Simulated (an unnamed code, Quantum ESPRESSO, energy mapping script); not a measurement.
# CrTe in the rock-salt structure: exchange couplings from total energies, part 2 of 2

Wanted: the magnetic order of CrTe in the rock-salt structure, its couplings and an estimate of its ordering temperature, by LDA+U (3.15 eV), QE, GBRV.

LDA with U = 3.15 eV on Cr d, ortho-atomic projectors; plane waves, U on orthogonalised atomic orbitals unless named otherwise, collinear spin, no spin–orbit coupling.

So far. Step 4 (Parallel start in cell B (4 atoms)): The run ends ferromagnetic. For each magnetic atom its energy differs from the parallel run of the first cell by -1.05 meV, an error that one common reference would have brought in. Step 5 (Order 4: compensated +−, cell B of 4 atoms): The run ends antiferromagnetic, 41.74 meV a magnetic atom above the parallel order of its cell (energies taken at zero occupation width, not the printed F).

### 6. Parallel start in cell C (6 atoms)

Level of this step: LDA with U = 3.15 eV on Cr d, ortho-atomic projectors, GBRV potentials (Quantum ESPRESSO).

The parallel order again, as the reference for this cell.

File pw.in:

```
&control
  calculation = 'scf'
  prefix = 'pw'
  outdir = './tmp/'
  pseudo_dir = './pseudo/'
  verbosity = 'low'
/
&system
  ibrav = 0
  nat = 6
  ntyp = 2
  ecutwfc = 45
  ecutrho = 360
  nbnd = 50
  occupations = 'smearing'
  smearing = 'fd'
  degauss = 0.00367493
  nspin = 2
  starting_magnetization(1) = 0.2143
/
&electrons
  conv_thr = 1.5e-08
  electron_maxstep = 120
  mixing_beta = 0.3
  mixing_mode = 'plain'
/
ATOMIC_SPECIES
  Cr 51.9961 Cr.upf
  Te 127.6000 Te.upf
CELL_PARAMETERS angstrom
  0.00000000 2.87601609 2.87601609
  -2.87601609 0.00000000 -2.87601609
  -5.75203218 -5.75203218 5.75203218
ATOMIC_POSITIONS crystal
  Cr 0.00000000 0.00000000 0.00000000
  Cr 0.33333333 0.66666667 0.66666667
  Cr 0.66666667 0.33333333 0.33333333
  Te 0.66666667 0.33333333 0.83333333
  Te 0.00000000 0.00000000 0.50000000
  Te 0.33333333 0.66666667 0.16666667
K_POINTS automatic
  10 10 4 0 0 0
HUBBARD {ortho-atomic}
U Cr-3d 3.15
```

On the command line:

```
$ OMP_NUM_THREADS=1 mpirun -n 8 pw.x -nk 8 -in pw.in > pw.out
```

The program printed:

```text
[banner, memory and clock lines left out]
Program PWSCF v.7.5 starts
[...]
unit-cell volume          =     963.2118 (a.u.)^3
     number of atoms/cell      =            6
[...]
number of electrons       =        60.00
     number of Kohn-Sham states=           50
     kinetic-energy cutoff     =      45.0000  Ry
     charge density cutoff     =     360.0000  Ry
[...]
The total energy is F=E-TS. E is the sum of the following terms:
     one-electron contribution =    -343.08515736 Ry
     hartree contribution      =     191.78429938 Ry
     xc contribution           =    -110.50287852 Ry
     ewald contribution        =    -344.10028297 Ry
     Hubbard energy            =       0.22879436 Ry
     total magnetization       =    12.00 Bohr mag/cell
     absolute magnetization    =    13.51 Bohr mag/cell
     convergence has been achieved in  12 iterations
[key lines of the parts left out:]
!    total energy              =    -605.67648826 Ry
the Fermi energy is     8.6864 ev
```

The run ends ferromagnetic. For each magnetic atom its energy differs from the parallel run of the first cell by -0.69 meV, an error that one common reference would have brought in.

### 7. Uncompensated ++− start in cell C (6 atoms)

This order reverses 4 of the 12 neighbours at 4.07 Å, 4 of the 6 neighbours at 5.75 Å and 12 of the 24 neighbours at 7.04 Å, counted for an average magnetic atom.

Changes to pw.in since step 6:

```diff
@@ -10,6 +10,6 @@
   nat = 6
-  ntyp = 2
+  ntyp = 3
   ecutwfc = 45
   ecutrho = 360
-  nbnd = 50
+  nbnd = 47
   occupations = 'smearing'
@@ -19,2 +19,3 @@
   starting_magnetization(1) = 0.2143
+  starting_magnetization(2) = -0.2143
 /
@@ -27,3 +28,4 @@
 ATOMIC_SPECIES
-  Cr 51.9961 Cr.upf
+  Cr1 51.9961 Cr.upf
+  Cr2 51.9961 Cr.upf
   Te 127.6000 Te.upf
@@ -34,5 +36,5 @@
 ATOMIC_POSITIONS crystal
-  Cr 0.00000000 0.00000000 0.00000000
-  Cr 0.33333333 0.66666667 0.66666667
-  Cr 0.66666667 0.33333333 0.33333333
+  Cr1 0.00000000 0.00000000 0.00000000
+  Cr1 0.33333333 0.66666667 0.66666667
+  Cr2 0.66666667 0.33333333 0.33333333
   Te 0.66666667 0.33333333 0.83333333
@@ -43,2 +45,3 @@
 HUBBARD {ortho-atomic}
-U Cr-3d 3.15
+U Cr1-3d 3.15
+U Cr2-3d 3.15
```

The program printed:

```text
[banner, memory and clock lines left out]
Program PWSCF v.7.5 starts
[...]
unit-cell volume          =     963.2118 (a.u.)^3
     number of atoms/cell      =            6
[...]
number of electrons       =        60.00
     number of Kohn-Sham states=           47
     kinetic-energy cutoff     =      45.0000  Ry
     charge density cutoff     =     360.0000  Ry
[...]
The total energy is F=E-TS. E is the sum of the following terms:
     one-electron contribution =    -343.00833545 Ry
     hartree contribution      =     191.75105600 Ry
     xc contribution           =    -110.50041472 Ry
     ewald contribution        =    -344.10028297 Ry
     Hubbard energy            =       0.22569704 Ry
     total magnetization       =     4.36 Bohr mag/cell
     absolute magnetization    =    13.28 Bohr mag/cell
     convergence has been achieved in  14 iterations
[key lines of the parts left out:]
!    total energy              =    -605.63415669 Ry
the Fermi energy is     8.7832 ev
```

The run ends ferrimagnetic, 193.37 meV a magnetic atom above the parallel order of its cell (energies taken at zero occupation width, not the printed F).

### 8. Order 7: parallel, cell D of 6 atoms

A new cell needs its own zero of energy.

This run holds the same structure in another cell (b 4.067 → 5.752 Å, c 9.963 → 7.045 Å, α 90.0 → 114.1°, β 90.0 → 106.8°, γ 120.0 → 90.0°).

File pw.in:

```
&control
  calculation = 'scf'
  prefix = 'pw'
  outdir = './tmp/'
  pseudo_dir = './pseudo/'
  verbosity = 'low'
/
&system
  ibrav = 0
  nat = 6
  ntyp = 2
  ecutwfc = 45
  ecutrho = 360
  nbnd = 50
  occupations = 'smearing'
  smearing = 'fd'
  degauss = 0.00367493
  nspin = 2
  starting_magnetization(1) = 0.2143
/
&electrons
  conv_thr = 1.5e-08
  electron_maxstep = 120
  mixing_beta = 0.3
  mixing_mode = 'plain'
/
ATOMIC_SPECIES
  Cr 51.9961 Cr.upf
  Te 127.6000 Te.upf
CELL_PARAMETERS angstrom
  0.00000000 -2.87601609 -2.87601609
  -5.75203218 0.00000000 0.00000000
  2.87601609 5.75203218 -2.87601609
ATOMIC_POSITIONS crystal
  Cr 0.66666667 0.66666667 0.33333333
  Cr 0.33333333 0.33333333 0.66666667
  Cr 0.00000000 0.00000000 0.00000000
  Te 0.66666667 0.16666667 0.33333333
  Te 0.33333333 0.83333333 0.66666667
  Te 0.00000000 0.50000000 0.00000000
K_POINTS automatic
  9 9 9 0 0 0
HUBBARD {ortho-atomic}
U Cr-3d 3.15
```

The program printed:

```text
[banner, memory and clock lines left out]
Program PWSCF v.7.5 starts
[...]
unit-cell volume          =     963.2118 (a.u.)^3
     number of atoms/cell      =            6
[...]
number of electrons       =        60.00
     number of Kohn-Sham states=           50
     kinetic-energy cutoff     =      45.0000  Ry
     charge density cutoff     =     360.0000  Ry
[...]
The total energy is F=E-TS. E is the sum of the following terms:
     one-electron contribution =    -343.09017427 Ry
     hartree contribution      =     191.78996547 Ry
     xc contribution           =    -110.50282159 Ry
     ewald contribution        =    -344.10028297 Ry
     Hubbard energy            =       0.22874686 Ry
     total magnetization       =    12.00 Bohr mag/cell
     absolute magnetization    =    13.52 Bohr mag/cell
     convergence has been achieved in  12 iterations
[key lines of the parts left out:]
!    total energy              =    -605.67609911 Ry
the Fermi energy is     8.6832 ev
```

The run ends ferromagnetic. For each magnetic atom its energy differs from the parallel run of the first cell by 1.69 meV, an error that one common reference would have brought in.

### 9. Run 8 (uncompensated ++−; cell D, 6 atoms)

This order reverses 6.67 of the 12 neighbours at 4.07 Å, 2.67 of the 6 neighbours at 5.75 Å and 8 of the 24 neighbours at 7.04 Å, counted for an average magnetic atom.

Changes to pw.in since step 8:

```diff
@@ -10,6 +10,6 @@
   nat = 6
-  ntyp = 2
+  ntyp = 3
   ecutwfc = 45
   ecutrho = 360
-  nbnd = 50
+  nbnd = 47
   occupations = 'smearing'
@@ -19,2 +19,3 @@
   starting_magnetization(1) = 0.2143
+  starting_magnetization(2) = -0.2143
 /
@@ -27,3 +28,4 @@
 ATOMIC_SPECIES
-  Cr 51.9961 Cr.upf
+  Cr1 51.9961 Cr.upf
+  Cr2 51.9961 Cr.upf
   Te 127.6000 Te.upf
@@ -34,5 +36,5 @@
 ATOMIC_POSITIONS crystal
-  Cr 0.66666667 0.66666667 0.33333333
-  Cr 0.33333333 0.33333333 0.66666667
-  Cr 0.00000000 0.00000000 0.00000000
+  Cr1 0.66666667 0.66666667 0.33333333
+  Cr1 0.33333333 0.33333333 0.66666667
+  Cr2 0.00000000 0.00000000 0.00000000
   Te 0.66666667 0.16666667 0.33333333
@@ -43,2 +45,3 @@
 HUBBARD {ortho-atomic}
-U Cr-3d 3.15
+U Cr1-3d 3.15
+U Cr2-3d 3.15
```

The program printed:

```text
[banner, memory and clock lines left out]
Program PWSCF v.7.5 starts
[...]
unit-cell volume          =     963.2118 (a.u.)^3
     number of atoms/cell      =            6
[...]
number of electrons       =        60.00
     number of Kohn-Sham states=           47
     kinetic-energy cutoff     =      45.0000  Ry
     charge density cutoff     =     360.0000  Ry
[...]
The total energy is F=E-TS. E is the sum of the following terms:
     one-electron contribution =    -342.97332639 Ry
     hartree contribution      =     191.70151181 Ry
     xc contribution           =    -110.49593823 Ry
     ewald contribution        =    -344.10028297 Ry
     Hubbard energy            =       0.22723020 Ry
     total magnetization       =     4.28 Bohr mag/cell
     absolute magnetization    =    13.17 Bohr mag/cell
     convergence has been achieved in  13 iterations
[key lines of the parts left out:]
!    total energy              =    -605.64320562 Ry
the Fermi energy is     8.7769 ev
```

The run ends ferrimagnetic, 151.15 meV a magnetic atom above the parallel order of its cell (energies taken at zero occupation width, not the printed F).

### 10. The fit

Each energy difference is a sum of couplings weighted by the pairs that the order reverses. A few near shells are fitted to the differences by least squares. Energies are those extrapolated to zero occupation width, not the free energies F.

The orders that converged (zero: parallel moments in the same cell):

```csv
order,atoms,energy (meV a magnetic atom),moments (μB),moments kept as typed,"opposed neighbours at 4.07, 5.75, 7.04 Å"
parallel in cell A,4,0.00,3.93,yes,"0, 0, 0"
compensated +− in cell A,4,325.88,3.92,yes,"6, 6, 12"
parallel in cell B,4,0.00,3.93,yes,"0, 0, 0"
compensated +− in cell B,4,41.74,3.90,yes,"8, 0, 16"
parallel in cell C,6,0.00,3.93,yes,"0, 0, 0"
uncompensated ++− in cell C,6,193.37,3.85 to 3.97,yes,"4, 4, 12"
parallel in cell D,6,0.00,3.93,yes,"0, 0, 0"
uncompensated ++− in cell D,6,151.15,3.85 to 3.95,yes,"6.67, 2.67, 8"
```

Fitted to E = −Σ J e·e over ordered pairs of unit vectors (J > 0 favours parallel moments):

```csv
pair,distance (Å),neighbours,J (meV)
Cr–Cr,4.07,12,2.91
Cr–Cr,5.75,6,23.8
Cr–Cr,7.04,24,-0.303
```

Adding the shell at 8.13 Å gives 4.7, 25, -1.1 and -1.9 meV and a mean-field temperature of 1202 K, an exact solve that tests nothing.

In mean field these couplings order at 1318 K, at q = 0 (the pattern repeats with the chemical cell).

### 11. Ordering temperature by Monte Carlo

Mean field ignores fluctuations and overstates the ordering temperature, so the model is also sampled. The heat capacity peaks where order sets in.

Classical unit spins with these couplings on 8×8×8 copies of a cell that holds the lowest order (512 spins), heat-bath sweeps, cooled from random directions, 1009 sweeps to settle and 3027 measured at each temperature, averaged over 8 runs.

```csv
T (K),order along the lowest pattern,net moment,heat capacity (k_B a spin)
158,0.95,0.95,1.06
270,0.91,0.91,1.05
439,0.85,0.85,1.19
551,0.80,0.80,1.25
664,0.74,0.74,1.39
832,0.63,0.63,1.68
944,0.52,0.52,1.98
1000,0.45,0.45,2.17
1057,0.35,0.35,2.16
1169,0.18,0.18,0.79
1337,0.11,0.11,0.30
1450,0.09,0.09,0.21
```

The smoothed heat capacity peaks at 999 K.

### 12. Beside the first set of runs

The first set of orders: under PBE+U (3.15 eV), QE, GBRV.

```csv
quantity,this set,first set
"J at 4.07 Å, meV",2.91,3.30
"J at 5.75 Å, meV",23.8,25.5
"J at 7.04 Å, meV",-0.303,-0.228
"ordering temperature, mean field, K",1318,1450
"heat-capacity peak, Monte Carlo, K",999,1109
```

The coupling that led in the first set goes from 25.5 to 23.8 meV.

### 13. What came out

| Property | Result |
| --- | --- |
| lowest order tried | parallel |
| largest fitted value, Cr–Cr at 5.75 Å | 23.8 meV |
| ordering temperature, mean field | 1318 K |
| heat-capacity peak, Monte Carlo | 999 K |

What this shows: Of the orders tried, CrTe in the rock-salt structure prefers parallel moments under LDA+U (3.15 eV), QE, GBRV, and the heat capacity of the fitted model peaks near 999 K (Monte Carlo, classical spins). The coupling at 5.75 Å is 0.93 times that of the first set. The largest fitted coupling is the Cr–Cr pair at 5.75 Å, ferromagnetic at 24 meV, across a ligand at about 180°. The orders also reverse pairs at 8.13 Å, which are not fitted, so the fitted values hold their part too. With 4 differences for 3 couplings the fit misses by 13 meV at most, a small part of the spread. In the fitted orders moments change by up to 2.1 % against the parallel run of the same cell, so their size stays put. Every order is gapless on its mesh at this level. In a metal exchange reaches farther, and a short model of fixed moments is less apt. Monte Carlo puts the peak at 0.76 of the mean-field temperature, since mean field leaves out fluctuations. In tests on simple cubic and body-centred models such peaks lay 5 to 6 % under the bulk value. The parallel order holds 4 μB a magnetic atom, spin 2; the common factor (S+1)/S would raise the classical 999 K to 1498 K, a correction that often overshoots. The cell was built from a prototype and relaxed; a distortion that needs a larger cell, or another structure that the compound may prefer, is not captured.

[Logs and program files are shortened in this print: banners, set-up blocks, solver, clock and traceback lines can be left out without a mark of their own.]

[Logs are printed without paths, hosts, clocks, repeated set-up lines and the standing remarks that a program may print on its own settings, such as how far it seeks lower states.]

[Hosts, paths, dates, database ids (printed as entryN), source tags and the programs' standing remarks are cut or masked in the printed files.]

[Where a cell is said to come from a database of computed structures, the database is the Materials Project.]
